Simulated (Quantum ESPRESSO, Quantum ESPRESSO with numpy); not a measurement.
# CeO2 (invented, started as CdI2): deformation potentials from strained cells

What does a small strain do to the gap and valleys of CeO2 (invented, started as CdI2)? The cell was relaxed beforehand at this level; its volume lies 24.8 % over that of the starting entry.

Program: Quantum ESPRESSO 7.5. Level of theory: DFT PBE, scalar-relativistic, plane waves, SSSP efficiency pseudopotentials. Results are calculated unless marked as measured.

Most raw output is cut from this account.

**1. Starting point**

Symmetry: P-3m1, No. 164, trigonal system. The conventional cell has a = 3.621 Å, b = 3.621 Å, c = 5.416 Å, α = 90.00°, β = 90.00°, γ = 120.00°. Nearest to Ce lie 6 O at 2.28 Å. Nearest to O lie 3 Ce at 2.28 Å. Farther neighbours and most contacts between anions are not listed.

As a file:

```cif
data_structure
_symmetry_space_group_name_H-M 'P-3m1'
_symmetry_Int_Tables_number 164
_cell_length_a 3.6215
_cell_length_b 3.6215
_cell_length_c 5.4161
_cell_angle_alpha 90.000
_cell_angle_beta 90.000
_cell_angle_gamma 120.000
_cell_volume 61.52
loop_
_atom_site_label
_atom_site_type_symbol
_atom_site_symmetry_multiplicity
_atom_site_Wyckoff_symbol
_atom_site_fract_x
_atom_site_fract_y
_atom_site_fract_z
_atom_site_occupancy
Ce1 Ce 1 a 0.00000 0.00000 0.00000 1
O1 O 2 d 0.33333 0.66667 0.16721 1
```

**2. Ground state**

The self-consistent density of the unstrained cell, on which its band runs build.

The input, scf.in:

```
&control
   calculation = 'scf'
   prefix = 'x'
   outdir = './tmp'
   pseudo_dir = './pseudo'
   tprnfor = .true.
   tstress = .true.
/
&system
   ibrav = 0
   nat = 3
   ntyp = 2
   ecutwfc = 60.0
   ecutrho = 480.0
   occupations = 'fixed'
   nbnd = 14
/
&electrons
   conv_thr = 1.0d-12
   mixing_beta = 0.7
   electron_maxstep = 100
/
ATOMIC_SPECIES
 Ce    140.1160  Ce.upf
 O      15.9990  O.upf
CELL_PARAMETERS angstrom
     3.621493131    0.000000000    0.000000000
    -1.810746566    3.136305051    0.000000000
     0.000000000    0.000000000    5.416138887
ATOMIC_POSITIONS crystal
 Ce     0.000000000   0.000000000   0.000000000
 O      0.333333333   0.666666667   0.167208150
 O      0.666666667   0.333333333   0.832791850
K_POINTS automatic
 9 9 4 0 0 0
```

Command:

```sh
OMP_NUM_THREADS=1 mpirun -n 4 pw.x -nk 4 -in scf.in > scf.out
```

Run time: 77 s. Hardware: 4 MPI ranks of Arm Neoverse V2, shared host; peak memory 0.25 GiB; 5.1 min of CPU time.

A gap read on the k-mesh alone can miss the band edges.

This step gave:

| Property | Result |
| --- | --- |
| free energy | -7697.9059 eV |
| energy per atom | -2565.9686 eV |
| volume per atom | 20.51 Å³ |
| pressure | -0.1207 GPa |
| gap on the ground-state mesh | 2.299 eV |

At this level the gap is 2.30 eV on the k-mesh of the self-consistent run, which can miss the band edges.

**3. Curvature at the band edges**

The curvature is taken from levels at small steps around each extremum, in 13 directions and at two step lengths.

The input, bands.in:

```
&control
  verbosity = 'high'
   calculation = 'bands'
   prefix = 'x'
   outdir = './tmp'
   pseudo_dir = './pseudo'
/
&system
  nbnd = 21
   ibrav = 0
   nat = 3
   ntyp = 2
   ecutwfc = 60.0
   ecutrho = 480.0
   occupations = 'fixed'
/
&electrons
  diago_full_acc = .true.
  diago_thr_init = 1.0d-9
   conv_thr = 1.0d-12
   mixing_beta = 0.7
   electron_maxstep = 100
/
ATOMIC_SPECIES
 Ce    140.1160  Ce.upf
 O      15.9990  O.upf
CELL_PARAMETERS angstrom
     3.621493131    0.000000000    0.000000000
    -1.810746566    3.136305051    0.000000000
     0.000000000    0.000000000    5.416138887
ATOMIC_POSITIONS crystal
 Ce     0.000000000   0.000000000   0.000000000
 O      0.333333333   0.666666667   0.167208150
 O      0.666666667   0.333333333   0.832791850
K_POINTS crystal
 159
   0.000000000  0.000000000 -0.500000000 1
   0.023055141 -0.011527571 -0.500000000 1
   0.000000000  0.019966338 -0.500000000 1
   0.000000000  0.000000000 -0.465519789 1
   0.016302447  0.005967110 -0.500000000 1
   0.016302447 -0.022269556 -0.500000000 1
   0.016302447 -0.008151223 -0.475618809 1
   0.016302447 -0.008151223 -0.524381191 1
      [... 151 more points cut here ...]
```

Command:

```sh
OMP_NUM_THREADS=1 mpirun -n 4 pw.x -nk 4 -in bands.in > bands.out
```

Run time: 32 s. Hardware: 4 MPI ranks; peak memory 0.23 GiB.

This step gave:

```
gap                             : 2.297 eV
least direct gap at the extrema : 2.451 eV
```

Principal masses from central differences at 0.008 and 0.03 1/Å; none where several bands meet, where no mass tensor could be fitted or where the gap at the point is too small for a parabola; 0.04 and 0.08 1/Å away from Γ, extrapolated to zero step, since the plane-wave count jumps with k. Band extrema:

| band | point | k1 | k2 | k3 | valleys in the zone | degeneracy | E - E_VBM (eV) | direct gap there (eV) | m1 (m_e) | m2 (m_e) | m3 (m_e) | DOS mass of one valley (m_e) | conductivity mass (m_e) | non-parabolicity (1/eV) |
| --- | --- | --- | --- | --- | --- | --- | --- | --- | --- | --- | --- | --- | --- | --- |
| conduction | A | 0 | 0 | 0.5 | 1 | 1 | 2.297 | 2.618 | 9.48 | 9.51 | 18.1 | 11.8 | 11.3 | - |
| conduction | M | 0 | -0.5 | 0 | 3 | 1 | 2.435 | 2.566 | - | - | - | - | - | - |
| valence | (0.22,0.22,-0.5) | 0.2157 | 0.2157 | 0.5 | 6 | 1 | 0 | 2.451 | 1.33 | 9.74 | 22.5 | 6.62 | 3.33 | - |

The refined gap is 2.297 eV, within a few meV of the value on the ground-state mesh. Spin–orbit coupling is left out, and with these heavy atoms it can move the edges and change the masses.

**4. Ground state of the strained cell: uniform, +1 %**

Uniform scaling of the cell gives the volume potentials and the stiffness against it.

The cell differs from the one that the last finished run ended in (a 3.621 → 3.658 Å, b 3.621 → 3.658 Å, c 5.416 → 5.470 Å).

The input, relax.in:

```
&control
   calculation = 'relax'
   prefix = 'x'
   outdir = './tmp'
   pseudo_dir = './pseudo'
   tprnfor = .true.
   tstress = .true.
   forc_conv_thr = 1.5d-04
   etot_conv_thr = 1.0d-06
   nstep = 40
/
&system
   ibrav = 0
   nat = 3
   ntyp = 2
   ecutwfc = 60.0
   ecutrho = 480.0
   occupations = 'fixed'
   nbnd = 14
/
&electrons
   conv_thr = 1.0d-10
   mixing_beta = 0.7
   electron_maxstep = 100
/
&ions
/
ATOMIC_SPECIES
 Ce    140.1160  Ce.upf
 O      15.9990  O.upf
CELL_PARAMETERS angstrom
     3.657708062    0.000000000    0.000000000
    -1.828854031    3.167668101    0.000000000
     0.000000000    0.000000000    5.470300276
ATOMIC_POSITIONS crystal
 Ce     0.000000000   0.000000000   0.000000000
 O      0.333333333   0.666666667   0.167208150
 O      0.666666667   0.333333333   0.832791850
K_POINTS automatic
 6 6 4 0 0 0
```

Command:

```sh
OMP_NUM_THREADS=1 mpirun -n 4 pw.x -nk 4 -in relax.in > relax.out
```

It took 2.9 min on 4 MPI ranks; peak memory 0.26 GiB.

The steps of the relaxation:

| step | energy less that of the first step (eV) | largest force (eV/Å) |
| --- | --- | --- |
| 1 | 0.0000 | 0.2653 |
| 2 | -0.0026 | 0.2102 |
| 3 | -0.0048 | 0.1494 |
| 4 | -0.0066 | 0.0580 |
| 5 | -0.0070 | 0.0002 |
| 6 | -0.0070 | 0.0001 |

The atoms that moved most (Å):

| atom | dx | dy | dz | length |
| --- | --- | --- | --- | --- |
| O2 | 0.000 | 0.000 | -0.026 | 0.026 |
| O3 | 0.000 | 0.000 | 0.026 | 0.026 |

The relaxed structure:

```
Ce O
1.0
     3.65771    0.00000    0.00000
    -1.82885    3.16767    0.00000
     0.00000    0.00000    5.47030
Ce O
1 2
Direct
  0.00000 0.00000 0.00000
  0.33333 0.66667 0.16242
  0.66667 0.33333 0.83758
```

The relaxation ends 2.3 meV an atom lower, with a largest force of 1.5e-4 eV/Å.

**5. Strained cell: uniform, +1 %**

The levels at the band extrema in this cell.

The input, bands.in:

```
&control
  verbosity = 'high'
   calculation = 'bands'
   prefix = 'x'
   outdir = './tmp'
   pseudo_dir = './pseudo'
/
&system
  nbnd = 18
   ibrav = 0
   nat = 3
   ntyp = 2
   ecutwfc = 60.0
   ecutrho = 480.0
   occupations = 'fixed'
/
&electrons
  diago_full_acc = .true.
  diago_thr_init = 1.0d-9
   conv_thr = 1.0d-10
   mixing_beta = 0.7
   electron_maxstep = 100
/
ATOMIC_SPECIES
 Ce    140.1160  Ce.upf
 O      15.9990  O.upf
CELL_PARAMETERS angstrom
     3.657708062    0.000000000    0.000000000
    -1.828854031    3.167668101    0.000000000
     0.000000000    0.000000000    5.470300276
ATOMIC_POSITIONS crystal
 Ce     0.000000000   0.000000000   0.000000000
 O      0.333333333   0.666666667   0.162419408
 O      0.666666667   0.333333333   0.837580592
K_POINTS crystal
 7
   0.000000000  0.000000000  0.500000000 1
   0.500000000  0.500000000  0.000000000 1
   0.000000000  0.500000000  0.000000000 1
   0.500000000  0.000000000  0.000000000 1
  -0.431323089  0.215661545  0.500000000 1
  -0.215661544 -0.215661545  0.500000000 1
  -0.215661544  0.431323089  0.500000000 1
```

Command:

```sh
OMP_NUM_THREADS=1 mpirun -n 4 pw.x -nk 4 -in bands.in > bands.out
```

Elapsed: 3.6 s, on 4 MPI ranks; peak memory 0.23 GiB; 14 s of CPU time.

From the highest filled level of the list; bands 1 to 12 are filled. Levels at the listed points:

| k1 | k2 | k3 | band 10 (eV) | band 11 (eV) | band 12 (eV) | band 13 (eV) | band 14 (eV) | band 15 (eV) |
| --- | --- | --- | --- | --- | --- | --- | --- | --- |
| 0 | 0 | 0.5 | -0.9005 | -0.3011 | -0.3011 | 2.212 | 2.413 | 2.413 |
| 0.5 | 0.5 | 0 | -0.3336 | -0.2903 | -0.1913 | 2.345 | 2.363 | 2.453 |
| 0 | 0.5 | 0 | -0.3336 | -0.2903 | -0.1913 | 2.345 | 2.363 | 2.453 |
| 0.5 | 0 | 0 | -0.3336 | -0.2903 | -0.1913 | 2.345 | 2.363 | 2.453 |
| -0.4313 | 0.2157 | 0.5 | -0.7227 | -0.2705 | 0 | 2.353 | 2.406 | 2.488 |
| -0.2157 | -0.2157 | 0.5 | -0.7227 | -0.2705 | 0 | 2.353 | 2.406 | 2.488 |
| -0.2157 | 0.4313 | 0.5 | -0.7227 | -0.2705 | 0 | 2.353 | 2.406 | 2.488 |

**6. Ground state of the strained cell: uniform, -1 %**

The opposite sign, so that central differences cancel the even orders.

The cell differs from the one that the last finished run ended in (a 3.658 → 3.585 Å, b 3.658 → 3.585 Å, c 5.470 → 5.362 Å).

relax.in: that of step 4 with these lines changed.

```diff
@@ -31,5 +31,5 @@
 CELL_PARAMETERS angstrom
-     3.657708062    0.000000000    0.000000000
-    -1.828854031    3.167668101    0.000000000
-     0.000000000    0.000000000    5.470300276
+     3.585278200    0.000000000    0.000000000
+    -1.792639100    3.104942000    0.000000000
+     0.000000000    0.000000000    5.361977498
 ATOMIC_POSITIONS crystal
```

Command:

```sh
OMP_NUM_THREADS=1 mpirun -n 4 pw.x -nk 4 -in relax.in > relax.out
```

The job ended after 3 min (4 MPI ranks; peak memory 0.25 GiB; 12 min of CPU time).

Step by step:

| step | energy less that of the first step (eV) | largest force (eV/Å) |
| --- | --- | --- |
| 1 | 0.0000 | 0.2906 |
| 2 | -0.0031 | 0.2243 |
| 3 | -0.0056 | 0.1515 |
| 4 | -0.0075 | 0.0428 |
| 5 | -0.0076 | 0.0002 |
| 6 | -0.0076 | 0.0001 |

The atoms that moved most (Å):

| atom | dx | dy | dz | length |
| --- | --- | --- | --- | --- |
| O3 | 0.000 | 0.000 | -0.026 | 0.026 |
| O2 | 0.000 | 0.000 | 0.026 | 0.026 |

Final coordinates:

```
CELL_PARAMETERS angstrom
3.58528 0.00000 0.00000
-1.79264 3.10494 0.00000
0.00000 0.00000 5.36198
ATOMIC_POSITIONS crystal
Ce 0.00000 0.00000 0.00000
O 0.33333 0.66667 0.17212
O 0.66667 0.33333 0.82788
```

The relaxation ends 2.5 meV an atom lower, with a largest force of 1.4e-4 eV/Å.

**7. Strained cell: uniform, -1 %**

bands.in: that of step 5 with these lines changed.

```diff
@@ -27,9 +27,9 @@
 CELL_PARAMETERS angstrom
-     3.657708062    0.000000000    0.000000000
-    -1.828854031    3.167668101    0.000000000
-     0.000000000    0.000000000    5.470300276
+     3.585278200    0.000000000    0.000000000
+    -1.792639100    3.104942000    0.000000000
+     0.000000000    0.000000000    5.361977498
 ATOMIC_POSITIONS crystal
  Ce     0.000000000   0.000000000   0.000000000
- O      0.333333333   0.666666667   0.162419408
- O      0.666666667   0.333333333   0.837580592
+ O      0.333333333   0.666666667   0.172115755
+ O      0.666666667   0.333333333   0.827884245
 K_POINTS crystal
```

Command:

```sh
OMP_NUM_THREADS=1 mpirun -n 4 pw.x -nk 4 -in bands.in > bands.out
```

The job ended after 3.3 s (4 MPI ranks; peak memory 0.22 GiB; 13 s of CPU time).

From the highest filled level of the list; bands 1 to 12 are filled. Levels at the listed points:

| k1 | k2 | k3 | band 10 (eV) | band 11 (eV) | band 12 (eV) | band 13 (eV) | band 14 (eV) | band 15 (eV) |
| --- | --- | --- | --- | --- | --- | --- | --- | --- |
| 0 | 0 | 0.5 | -0.9835 | -0.3411 | -0.3411 | 2.38 | 2.62 | 2.62 |
| 0.5 | 0.5 | 0 | -0.436 | -0.0865 | -0.0728 | 2.522 | 2.549 | 2.658 |
| 0 | 0.5 | 0 | -0.436 | -0.0865 | -0.0728 | 2.522 | 2.549 | 2.658 |
| 0.5 | 0 | 0 | -0.436 | -0.0865 | -0.0728 | 2.522 | 2.549 | 2.658 |
| -0.4313 | 0.2157 | 0.5 | -0.7132 | -0.2065 | 0 | 2.546 | 2.604 | 2.661 |
| -0.2157 | -0.2157 | 0.5 | -0.7132 | -0.2065 | 0 | 2.546 | 2.604 | 2.661 |
| -0.2157 | 0.4313 | 0.5 | -0.7132 | -0.2065 | 0 | 2.546 | 2.604 | 2.661 |

**8. Ground state of the strained cell: along x, +1 %**

A stretch along x gives the potentials and stresses for that axis.

The cell differs from the one that the last finished run ended in (a 3.585 → 3.658 Å, b 3.585 → 3.631 Å, c 5.362 → 5.416 Å, γ 120.0 → 120.2°).

relax.in: that of step 6 with these lines changed.

```diff
@@ -31,5 +31,5 @@
 CELL_PARAMETERS angstrom
-     3.585278200    0.000000000    0.000000000
-    -1.792639100    3.104942000    0.000000000
-     0.000000000    0.000000000    5.361977498
+     3.657708062    0.000000000    0.000000000
+    -1.828854031    3.136305051    0.000000000
+     0.000000000    0.000000000    5.416138887
 ATOMIC_POSITIONS crystal
```

Command:

```sh
OMP_NUM_THREADS=1 mpirun -n 4 pw.x -nk 4 -in relax.in > relax.out
```

The job ended after 4 min (4 MPI ranks; peak memory 0.27 GiB; 16 min of CPU time).

The steps of the relaxation:

| step | energy less that of the first step (eV) | largest force (eV/Å) |
| --- | --- | --- |
| 1 | 0.0000 | 0.0914 |
| 2 | -0.0003 | 0.0724 |
| 3 | -0.0006 | 0.0514 |
| 4 | -0.0008 | 0.0204 |
| 5 | -0.0008 | 0.0049 |
| 6 | -0.0008 | 0.0043 |
| 7 | -0.0008 | 0.0036 |

The relaxed structure:

```cif
data_structure
_symmetry_space_group_name_H-M 'P 1'
_symmetry_Int_Tables_number 1
_cell_length_a 3.6577
_cell_length_b 3.6306
_cell_length_c 5.4161
_cell_angle_alpha 90.000
_cell_angle_beta 90.000
_cell_angle_gamma 120.247
_cell_volume 62.13
loop_
_atom_site_label
_atom_site_type_symbol
_atom_site_fract_x
_atom_site_fract_y
_atom_site_fract_z
_atom_site_occupancy
Ce1 Ce 0.00000 0.00000 0.00000 1
O2 O 0.33291 0.66582 0.16560 1
O3 O 0.66709 0.33418 0.83440 1
```

The relaxation ends 0.3 meV an atom lower, with a largest force of 0.0036 eV/Å.

**9. Strained cell: along x, +1 %**

bands.in: that of step 7 with these lines changed.

```diff
@@ -27,9 +27,9 @@
 CELL_PARAMETERS angstrom
-     3.585278200    0.000000000    0.000000000
-    -1.792639100    3.104942000    0.000000000
-     0.000000000    0.000000000    5.361977498
+     3.657708062    0.000000000    0.000000000
+    -1.828854031    3.136305051    0.000000000
+     0.000000000    0.000000000    5.416138887
 ATOMIC_POSITIONS crystal
  Ce     0.000000000   0.000000000   0.000000000
- O      0.333333333   0.666666667   0.172115755
- O      0.666666667   0.333333333   0.827884245
+ O      0.332911615   0.665823231   0.165601742
+ O      0.667088385   0.334176769   0.834398258
 K_POINTS crystal
```

Command:

```sh
OMP_NUM_THREADS=1 mpirun -n 4 pw.x -nk 4 -in bands.in > bands.out
```

The job ended after 3.5 s (4 MPI ranks; peak memory 0.23 GiB; 14 s of CPU time).

From the highest filled level of the list; bands 1 to 12 are filled. Levels at the listed points:

| k1 | k2 | k3 | band 10 (eV) | band 11 (eV) | band 12 (eV) | band 13 (eV) | band 14 (eV) | band 15 (eV) |
| --- | --- | --- | --- | --- | --- | --- | --- | --- |
| 0 | 0 | 0.5 | -0.9323 | -0.3335 | -0.3035 | 2.248 | 2.454 | 2.463 |
| 0.5 | 0.5 | 0 | -0.3617 | -0.2718 | -0.1676 | 2.385 | 2.403 | 2.493 |
| 0 | 0.5 | 0 | -0.3775 | -0.208 | -0.1671 | 2.378 | 2.406 | 2.507 |
| 0.5 | 0 | 0 | -0.3617 | -0.2718 | -0.1676 | 2.385 | 2.403 | 2.493 |
| -0.4313 | 0.2157 | 0.5 | -0.7071 | -0.2875 | -0.0184 | 2.393 | 2.452 | 2.522 |
| -0.2157 | -0.2157 | 0.5 | -0.7403 | -0.248 | 0 | 2.396 | 2.447 | 2.528 |
| -0.2157 | 0.4313 | 0.5 | -0.7403 | -0.248 | 0 | 2.396 | 2.447 | 2.528 |

**10. Deformation potentials**

Levels of different cells share no zero. Differences between bands need none; single edges are taken against the potential at the nuclei.

This step: DFT PBE, scalar-relativistic, plane waves, SSSP efficiency pseudopotentials (Quantum ESPRESSO with numpy post-processing).

This step gave:

* modulus for uniform scaling (Voigt): 66.8 GPa
* conduction volume potential: -1.386 eV, from the electrostatic potential at the nuclei
* valence volume potential: 1.407 eV, from the electrostatic potential at the nuclei
* volume deformation potential of the gap: -2.793 eV, dE_gap/dlnV

Central differences at +-0.01; hydro per unit volume strain; mean over a degenerate set; potential at the nuclei: smooth potential under a Gaussian of 0.2 Å, mean over atoms; neither reference gives absolute potentials. Deformation, by row:

| strain | band | point | kx (Å⁻¹) | ky (Å⁻¹) | kz (Å⁻¹) | dE/d(strain), from the electrostatic potential at the nuclei (eV) | the same from the deepest semicore band (eV) | lowest branch less the mean (eV) | highest branch less the mean (eV) |
| --- | --- | --- | --- | --- | --- | --- | --- | --- | --- |
| hydro | conduction | A | 0 | 0 | -0.58 | -1.386 | - | - | - |
| hydro | conduction | M | -0.867 | 0.501 | 0 | -1.548 | - | - | - |
| hydro | valence | (0.22,0.22,-0.5) | -0.748 | 0 | -0.58 | 1.407 | - | - | - |

One per cent more volume, by uniform scaling, moves the gap of 2.30 eV by -28 meV.

**11. Ground state of the strained cell: along x, -1 %**

A run of this session that gave no result, listed at the end.

This step: DFT PBE, scalar-relativistic, plane waves, SSSP efficiency pseudopotentials (Quantum ESPRESSO 7.5).

The cell differs from the one that the last finished run ended in (a 3.658 → 3.585 Å, b 3.631 → 3.612 Å, γ 120.2 → 119.8°).

relax.in: that of step 8 with these lines changed.

```diff
@@ -31,4 +31,4 @@
 CELL_PARAMETERS angstrom
-     3.657708062    0.000000000    0.000000000
-    -1.828854031    3.136305051    0.000000000
+     3.585278200    0.000000000    0.000000000
+    -1.792639100    3.136305051    0.000000000
      0.000000000    0.000000000    5.416138887
```

Command:

```sh
OMP_NUM_THREADS=1 mpirun -n 4 pw.x -nk 4 -in relax.in > relax.out
```

Elapsed: 3.7 min, on 4 MPI ranks; peak memory 0.18 GiB.

The run was cut off at the time limit before the relaxation met all its tests.

**12. Ground state of the strained cell: along z, +1 %**

The cell differs from the one that the last finished run ended in (a 3.658 → 3.621 Å, b 3.631 → 3.621 Å, c 5.416 → 5.470 Å, γ 120.2 → 120.0°).

relax.in: that of step 11 with these lines changed.

```diff
@@ -31,5 +31,5 @@
 CELL_PARAMETERS angstrom
-     3.585278200    0.000000000    0.000000000
-    -1.792639100    3.136305051    0.000000000
-     0.000000000    0.000000000    5.416138887
+     3.621493131    0.000000000    0.000000000
+    -1.810746566    3.136305051    0.000000000
+     0.000000000    0.000000000    5.470300276
 ATOMIC_POSITIONS crystal
```

It took 3.3 min on 4 MPI ranks; peak memory 0.18 GiB.

The run was cut off at the time limit before the relaxation met all its tests.

**13. Outcome**

```yaml
modulus_for_uniform_scaling_voigt: 66.8 GPa
conduction_volume_potential: -1.386 eV, from the electrostatic potential at the nuclei
valence_volume_potential: 1.407 eV, from the electrostatic potential at the nuclei
volume_deformation_potential_of_the_gap: -2.793 eV, dE_gap/dlnV
```

The gap changes by -2.79 eV per unit of uniform volume strain; no pressure coefficient is given, since the simple scheme used here fails for monoclinic and triclinic cells, for very soft cells and where levels near the edge can cross. Uniform shrinking of the cell opens the gap. Differences between bands need no reference. Shifts of a single edge depend on the reference, and the one used here is not absolute. Spin–orbit coupling is left out, which can shift and split bands of the heavier elements. The run has no spin, although the cell holds d or f elements that can carry moments. The structure was built on a prototype and is not known to exist; its stability against other structures was not tested. A valley off the symmetry points is so flat that its masses mean little at room temperature.

[Launcher and loader lines and one remark on files are left out of these logs.]

[Logs are printed without paths, hosts, clocks, repeated set-up lines and the standing remarks that a program may print on its own settings, such as how far it seeks lower states.]

[Hosts, paths, dates, database ids (printed as entryN), source tags and the programs' standing remarks are cut or masked in the printed files.]
